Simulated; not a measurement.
# Simulated STM of Al(110)-(1x3) missing row, part 2 of 2

What would an STM show on Al(110)-(1x3) missing row at several biases?

Plane-wave DFT, PBE, built-in PAW (the session's first sound run).

So far, work function, upper face (eV): step 2 (relaxing the slab) 3.96.

### Step 3. Band densities for the images (continued)

Band density in the ca plane at fractional y = 0.000, with atoms of Al within 0.2 Å of it.

Ten steps, logarithmic in the rise over the least value, from '0' (0.00 × 1e-2 Å⁻³) to '9' (4.51 × 1e-2 Å⁻³), each cell a mean:
```
00000012356899877899986678888777998754210000
00000001245789989988888888888888987643210000
00000001234567788888888887788887765432100000
00000001123456678888888877888876543221000000
00000001123456778888888888898876432100000000
00000001234678888888888889988765421000000000
00000001346789988988888889987654321000000000
00000012346899767888887678876543210000000000
00000011346899877888887678887653210000000000
00000001245789989988888899988764321000000000
00000001234567888888888888998875421100000000
00000001123456678888888878888876532210000000
00000001123456778888888877788877654321000000
00000001235678888888888888788888876542100000
00000011346789888998888788888888998653210000
00000012356899767899986578998766999754210000
00000012356899877899986678998877998754210000
00000011345789999988888888889988987643210000
00000001234677888888888888888887766432110000
00000001223456778888778888888877654332100000
00000001234566778888778888888887655432100000
00000001235678899988888888888888876543110000
00000012346799988998888888889888998653210000
00000012356899767899986578998767999754210000
```
Columns run along c (16.0 Å, from fractional 0.14 to 0.84 of the cell), rows up along a (12.2 Å). Atoms in or near the plane, at fractional coordinates: Al at (0.37, 0.00), Al at (0.37, 0.33), Al at (0.37, 0.67), Al at (0.50, 0.00), Al at (0.50, 0.33), Al at (0.50, 0.67), Al at (0.62, 0.00), Al at (0.62, 0.34).

Band density in the ca plane at fractional y = 0.000, with atoms of Al within 0.2 Å of it.

Ten steps, logarithmic in the rise over the least value, from '0' (0.000 Å⁻³) to '9' (0.069 Å⁻³), each cell a mean:
```
00000011346899878999997789999877998753210000
00000001245789999999999899999999987643110000
00000001234567889999888888889988775432100000
00000000123456778898888888899887654321000000
00000001123566788999888888999876532110000000
00000001235678999999988999998875431100000000
00000001346799999999998899987754321000000000
00000012356899877899997679987653211000000000
00000012356899878999998789987654211000000000
00000001245789999999999999998765321000000000
00000001234577889999888899999876432100000000
00000000123456778998888888999886543210000000
00000001123456788998888888899987654321000000
00000001234678899999999888899998876542100000
00000001246799989999998899999988998653210000
00000012356899767999996689999767999753210000
00000011346899877999997789999878998753210000
00000001245789999999999999999999987643210000
00000001234577889998888888899988776432100000
00000001123456788888888888889887654321100000
00000001123566788888888888899887665432100000
00000001235678999999999999999999876542100000
00000001346799989999998899999999998653210000
00000012356899867999996689999877999753210000
```
Columns run along c (16.0 Å, from fractional 0.14 to 0.84 of the cell), rows up along a (12.2 Å). Atoms in or near the plane, at fractional coordinates: Al at (0.37, 0.00), Al at (0.37, 0.33), Al at (0.37, 0.67), Al at (0.50, 0.00), Al at (0.50, 0.33), Al at (0.50, 0.67), Al at (0.62, 0.00), Al at (0.62, 0.34).

By hand: a state at energy E under a flat barrier decays with κ = 0.512 √(barrier in eV) Å⁻¹. For the window at +0.3 V the mean barrier is 3.97 − (+0.15) = 3.82 eV, so κ = 1.00 Å⁻¹ for states at the zone centre; the fit gives 1.14 Å⁻¹. It is larger, as for states with momentum along the surface, which decay faster.

Over the biases and setpoints the corrugation runs from 0.85 to 2.0 Å.

### Step 4. Another functional: hamiltonian.xc = "rpbe"

This step: plane-wave DFT, RPBE, built-in PAW; Tersoff-Hamann images, but for the change named below.

The geometry is kept and the functional is RPBE; other changes against the main runs: but for the change named below files.

The input, input.yaml:

```yaml
crystal:
  lattice:
    - [12.15, 0.0, 0.0]
    - [0.0, 2.8637824638, 0.0]
    - [0.0, 0.0, 22.7275649276]
  atoms:
    - { symbol: Al, position: [1.7e-09, 0.0, 0.3739951916] }
    - { symbol: Al, position: [0.3333333317, 0.0, 0.3739951916] }
    - { symbol: Al, position: [0.6666666667, 0.0, 0.3739951916] }
    - { symbol: Al, position: [0.1666666667, 0.5, 0.4369975958] }
    - { symbol: Al, position: [0.5000000017, 0.5, 0.4369975958] }
    - { symbol: Al, position: [0.8333333317, 0.5, 0.4369975958] }
    - { symbol: Al, position: [0.0005587704, 0.0, 0.4976548439] }
    - { symbol: Al, position: [0.3327745629, 0.0, 0.4976548439] }
    - { symbol: Al, position: [0.6666666667, 0.0, 0.5029292741] }
    - { symbol: Al, position: [0.1666666667, 0.5, 0.5617715986] }
    - { symbol: Al, position: [0.5028526401, 0.5, 0.5605648916] }
    - { symbol: Al, position: [0.8304806933, 0.5, 0.5605648916] }
    - { symbol: Al, position: [-0.00198052, 0.0, 0.6196785535] }
    - { symbol: Al, position: [0.3353138534, 0.0, 0.6196785535] }
kpoints:
  mp_grid: { grid: [6, 20, 1] }
hamiltonian:
  xc: rpbe
scf:
  occupations: { method: fermi_dirac, width: 0.05 }
  convergence: { dr2_threshold: 1.0e-09 }
  n_extra_bands: 28
efield:
  axis: 3
  dipole_correction: true
  ramp_position: 0.97
  ramp_width: 0.06
output:
  band_densities: [{ e_range: [-1.0, 0] }, { e_range: [0, 1.0] }]
  write_potential: true
  write_density: true
  volumetric_format: npy
```

The run is started by

```bash
$ dft run input.yaml --threads 2 --pin off --max-ram 3072MiB --backend cpu --events-out ev --progress --plain --runs-dir out
```

Wall time 1.7 min (2 threads of Arm Neoverse V2, shared host); peak memory 2.1 GiB; 3.4 min of CPU time.

This step gave:

```yaml
energy_at_zero_smearing: -7562.3908 eV
work_function_upper_face: 3.899 eV
work_function_lower_face: 3.951 eV
dipole_along_the_normal: 0.009878 e·Å
decay_constant_at_minus_1_v: 1.094 Å⁻¹
decay_constant_at_plus_1_v: 0.9825 Å⁻¹
step_between_the_vacuum_levels: -0.05137 eV
```

Tip height over the top atom over a1 and a2. Constant current at the density 5.771e-04 e/Å^3, sample bias +1 V.

Ten even steps from '0' (1.80 Å) to '9' (3.35 Å):
```
999877789999998643100013468999
998876788999987643100013467899
998876788999987643100013467899
998776778999987643100013467899
998776778999987642100012467899
998766678999987642100012467899
998766678999987642100012467899
998766678999987642100012467899
988766678899987642100012467899
988766678899987642100012467899
988766678899987642100012467899
998766678999987642100012467899
998766678999987642100012467899
998766678999987642100012467899
998776778999987642100012467899
998776778999987643100013467899
998876788999987643100013467899
998876788999987643100013467899
999877789999998643100013468999
999877789999998643100013468999
```
Columns: a1 from 0 to 0.967; rows upwards: a2 from 0 to 0.95.

The work function comes to 3.90 eV, -0.07 eV from the first level.

### Step 5. Another functional: hamiltonian.xc = "r2scan"

This step: plane-wave DFT, r2SCAN, built-in PAW; Tersoff-Hamann images, but for the change named below.

The geometry is kept and the functional is r2SCAN; other changes against the main runs: but for the change named below files and cutoff 420 → 500.

Changes to input.yaml since step 4:

```diff
@@ -23,3 +23,3 @@
 hamiltonian:
-  xc: rpbe
+  xc: r2scan
 scf:
```

It took 4.2 min on 2 threads; peak memory 2.6 GiB.

Numbers from this step:

```
energy at zero smearing        : -7560.9970 eV
work function, upper face      : 4.015 eV
work function, lower face      : 4.075 eV
dipole along the normal        : 0.01153 e·Å
decay constant at -1 V         : 1.152 Å⁻¹
decay constant at +1 V         : 1.046 Å⁻¹
step between the vacuum levels : -0.05997 eV
```

Tip height over the top atom over a1 and a2. Constant current at the density 4.544e-04 e/Å^3, sample bias +1 V.

Ten even steps from '0' (1.83 Å) to '9' (3.34 Å):
```
999877789999987642100012467899
999877789999987642100012467899
999877789999987642100012467899
998877788999987642100012467899
998877788999987642100012467899
998876788999987642100012467899
998776778999987642100012467899
998776778999987542100012457899
998766678999987542100012457899
998766678999987542100012457899
998766678999887542100012457889
998766678999887542100012457889
998766678999887542100012457889
998766678999987542100012457899
998766678999987542100012457899
998776778999987542100012457899
998776778999987642100012467899
998876788999987642100012467899
998877788999987642100012467899
998877788999987642100012467899
999877789999987642100012467899
999877789999987642100012467899
999877789999987642100012467899
999877789999987642100012467899
```
Columns: a1 from 0 to 0.967; rows upwards: a2 from 0 to 0.958.

The work function comes to 4.02 eV, +0.05 eV from the first level.

### Step 6. The same run with other settings

This step: plane-wave DFT, PBE, built-in PAW; Tersoff-Hamann images.

A run with a changed input: it repeats the earlier run that gave the images with kpoints.mp_grid.grid from [6, 20, 1] to [2, 5, 1]; its output block differs too.

Changes to input.yaml since step 5:

```diff
@@ -21,5 +21,5 @@
 kpoints:
-  mp_grid: { grid: [6, 20, 1] }
+  mp_grid: { grid: [2, 5, 1] }
 hamiltonian:
-  xc: r2scan
+  xc: pbe
 scf:
```

The job ended after 13 s (2 threads; peak memory 0.87 GiB).

```
                                  quantity  this run  earlier run  difference
            work function, upper face (eV)     3.931        3.967      -0.036
            work function, lower face (eV)     4.004        4.021      -0.017
             dipole along the normal (e·Å)   0.01408      0.01026      0.0038
              decay constant at -1 V (Å⁻¹)     1.118        1.112      0.0059
              decay constant at +1 V (Å⁻¹)     1.006        1.002      0.0038
corrugation at +1 V, setpoint from 3 Å (Å)     1.480        1.562      -0.082
```

What moves beyond 0.01 in its unit (for the dipole 0.5 % and 5e-5 e·Å, for corrugations under 0.1 Å a tenth of their size): dipole along the normal (+0.00382 e·Å), corrugation at +1 V, setpoint from 3 Å (-0.082 Å), work function, upper face (-0.0365 eV) and work function, lower face (-0.0166 eV).

The change shows in the results, which are not taken further.

### Step 7. A changed input: scf.mixing.preconditioner = "ldos"

Another changed input: it repeats the earlier run that gave the images with scf.mixing.preconditioner to ldos; its output block differs too.

Changes to input.yaml since step 6:

```diff
@@ -21,3 +21,3 @@
 kpoints:
-  mp_grid: { grid: [2, 5, 1] }
+  mp_grid: { grid: [6, 20, 1] }
 hamiltonian:
@@ -28,2 +28,3 @@
   n_extra_bands: 28
+  mixing: { preconditioner: ldos }
 efield:
```

Run time: 96 s. Hardware: 2 threads; peak memory 2.1 GiB.

This step gave:

| Property | Result |
| --- | --- |
| energy at zero smearing | -7520.8432 eV |
| work function, upper face | 3.967 eV |
| work function, lower face | 4.021 eV |
| dipole along the normal | 0.01026 e·Å |
| decay constant at -1 V | 1.112 Å⁻¹ |
| decay constant at +1 V | 1.002 Å⁻¹ |
| step between the vacuum levels | -0.05336 eV |

Tip height over the top atom over a1 and a2. Constant current at the density 5.434e-04 e/Å^3, sample bias +1 V.

Values in Å, 12 rows by 16 columns, each cell a mean:
```
3.32 3.16 2.96 2.98 3.19 3.32 3.30 3.10 2.69 2.17 1.85 1.88 2.25 2.75 3.13 3.31
3.30 3.14 2.95 2.97 3.17 3.31 3.29 3.09 2.68 2.17 1.86 1.88 2.24 2.74 3.12 3.30
3.28 3.12 2.92 2.94 3.15 3.29 3.27 3.07 2.66 2.17 1.87 1.89 2.24 2.72 3.10 3.28
3.25 3.09 2.89 2.91 3.12 3.26 3.24 3.05 2.64 2.17 1.88 1.90 2.23 2.70 3.07 3.26
3.23 3.06 2.87 2.89 3.09 3.24 3.23 3.03 2.63 2.17 1.88 1.91 2.23 2.69 3.06 3.24
3.22 3.05 2.85 2.88 3.08 3.23 3.22 3.02 2.62 2.17 1.89 1.91 2.23 2.68 3.05 3.23
3.23 3.06 2.86 2.88 3.09 3.23 3.22 3.03 2.62 2.17 1.89 1.91 2.23 2.69 3.05 3.23
3.24 3.08 2.88 2.90 3.11 3.25 3.24 3.04 2.64 2.17 1.88 1.91 2.23 2.70 3.07 3.25
3.27 3.11 2.91 2.93 3.13 3.28 3.26 3.06 2.65 2.17 1.87 1.90 2.24 2.72 3.09 3.27
3.29 3.14 2.94 2.96 3.16 3.30 3.28 3.08 2.67 2.17 1.86 1.89 2.24 2.73 3.11 3.30
3.31 3.15 2.96 2.98 3.18 3.32 3.30 3.10 2.68 2.17 1.85 1.88 2.25 2.75 3.13 3.31
3.32 3.16 2.97 2.99 3.19 3.33 3.30 3.10 2.69 2.18 1.85 1.88 2.25 2.75 3.13 3.32
```
Columns: a1 from 0 to 0.967; rows upwards: a2 from 0 to 0.95.

```
                                  quantity  this run  earlier run  difference
            work function, upper face (eV)     3.967        3.967    -4.3e-10
            work function, lower face (eV)     4.021        4.021     9.3e-11
             dipole along the normal (e·Å)   0.01026      0.01026     1.0e-10
              decay constant at -1 V (Å⁻¹)     1.112        1.112      3.7e-9
              decay constant at +1 V (Å⁻¹)     1.002        1.002      4.5e-5
corrugation at +1 V, setpoint from 3 Å (Å)     1.562        1.562      4.2e-6
```

Nothing in the table moves by 0.01 in its unit (for the dipole 0.5 % and 5e-5 e·Å).

### Step 8. What came out

| Quantity | Value |
| --- | --- |
| work function | 3.97 eV |
| filled states, sample bias -0.3 V, setpoint the mean density at 5 Å | corrugation 1.9 Å, highest 0.7 Å off the nearest upper atom (Al) |
| filled states, sample bias -1 V, setpoint the mean density at 5 Å | corrugation 2.0 Å, highest 0.7 Å off the nearest upper atom (Al) |
| filled states, sample bias -2 V, setpoint the mean density at 5 Å | corrugation 1.7 Å, highest over Al |
| empty states, sample bias +0.3 V, setpoint the mean density at 3 Å | corrugation 1.8 Å, highest over Al |
| empty states, sample bias +0.3 V, setpoint the mean density at 5 Å | corrugation 1.2 Å, highest 1.4 Å off the nearest upper atom (Al) |
| empty states, sample bias +1 V, setpoint the mean density at 3 Å | corrugation 1.6 Å, highest over Al |
| empty states, sample bias +1 V, setpoint the mean density at 5 Å | corrugation 0.85 Å, highest over Al |
| empty states, sample bias +2 V, setpoint the mean density at 3 Å | corrugation 1.6 Å, highest over Al |
| empty states, sample bias +2 V, setpoint the mean density at 5 Å | corrugation 0.88 Å, highest over Al |

The bright spots lie over a point to the side of Al or, by bias and height, over Al in the filled states and over Al or, by bias and height, over a site between the upper atoms in the empty states, with corrugations from 0.85 to 2.0 Å. Between 3 and 5 Å the density falls as exp(−2κz) with κ from 0.97 to 1.15 Å⁻¹, so the current drops by a factor of 6.9 to 10 per ångström. The Tersoff-Hamann model takes an s-wave tip and leaves out forces between tip and sample. The in-plane cell was held at the value typed in, not relaxed.

[Logs are printed without paths, hosts, clocks, repeated set-up lines and the standing remarks that a program may print on its own settings, such as how far it seeks lower states.]

[Hosts, paths, dates, database ids (printed as entryN), source tags and the programs' standing remarks are cut or masked in the printed files.]
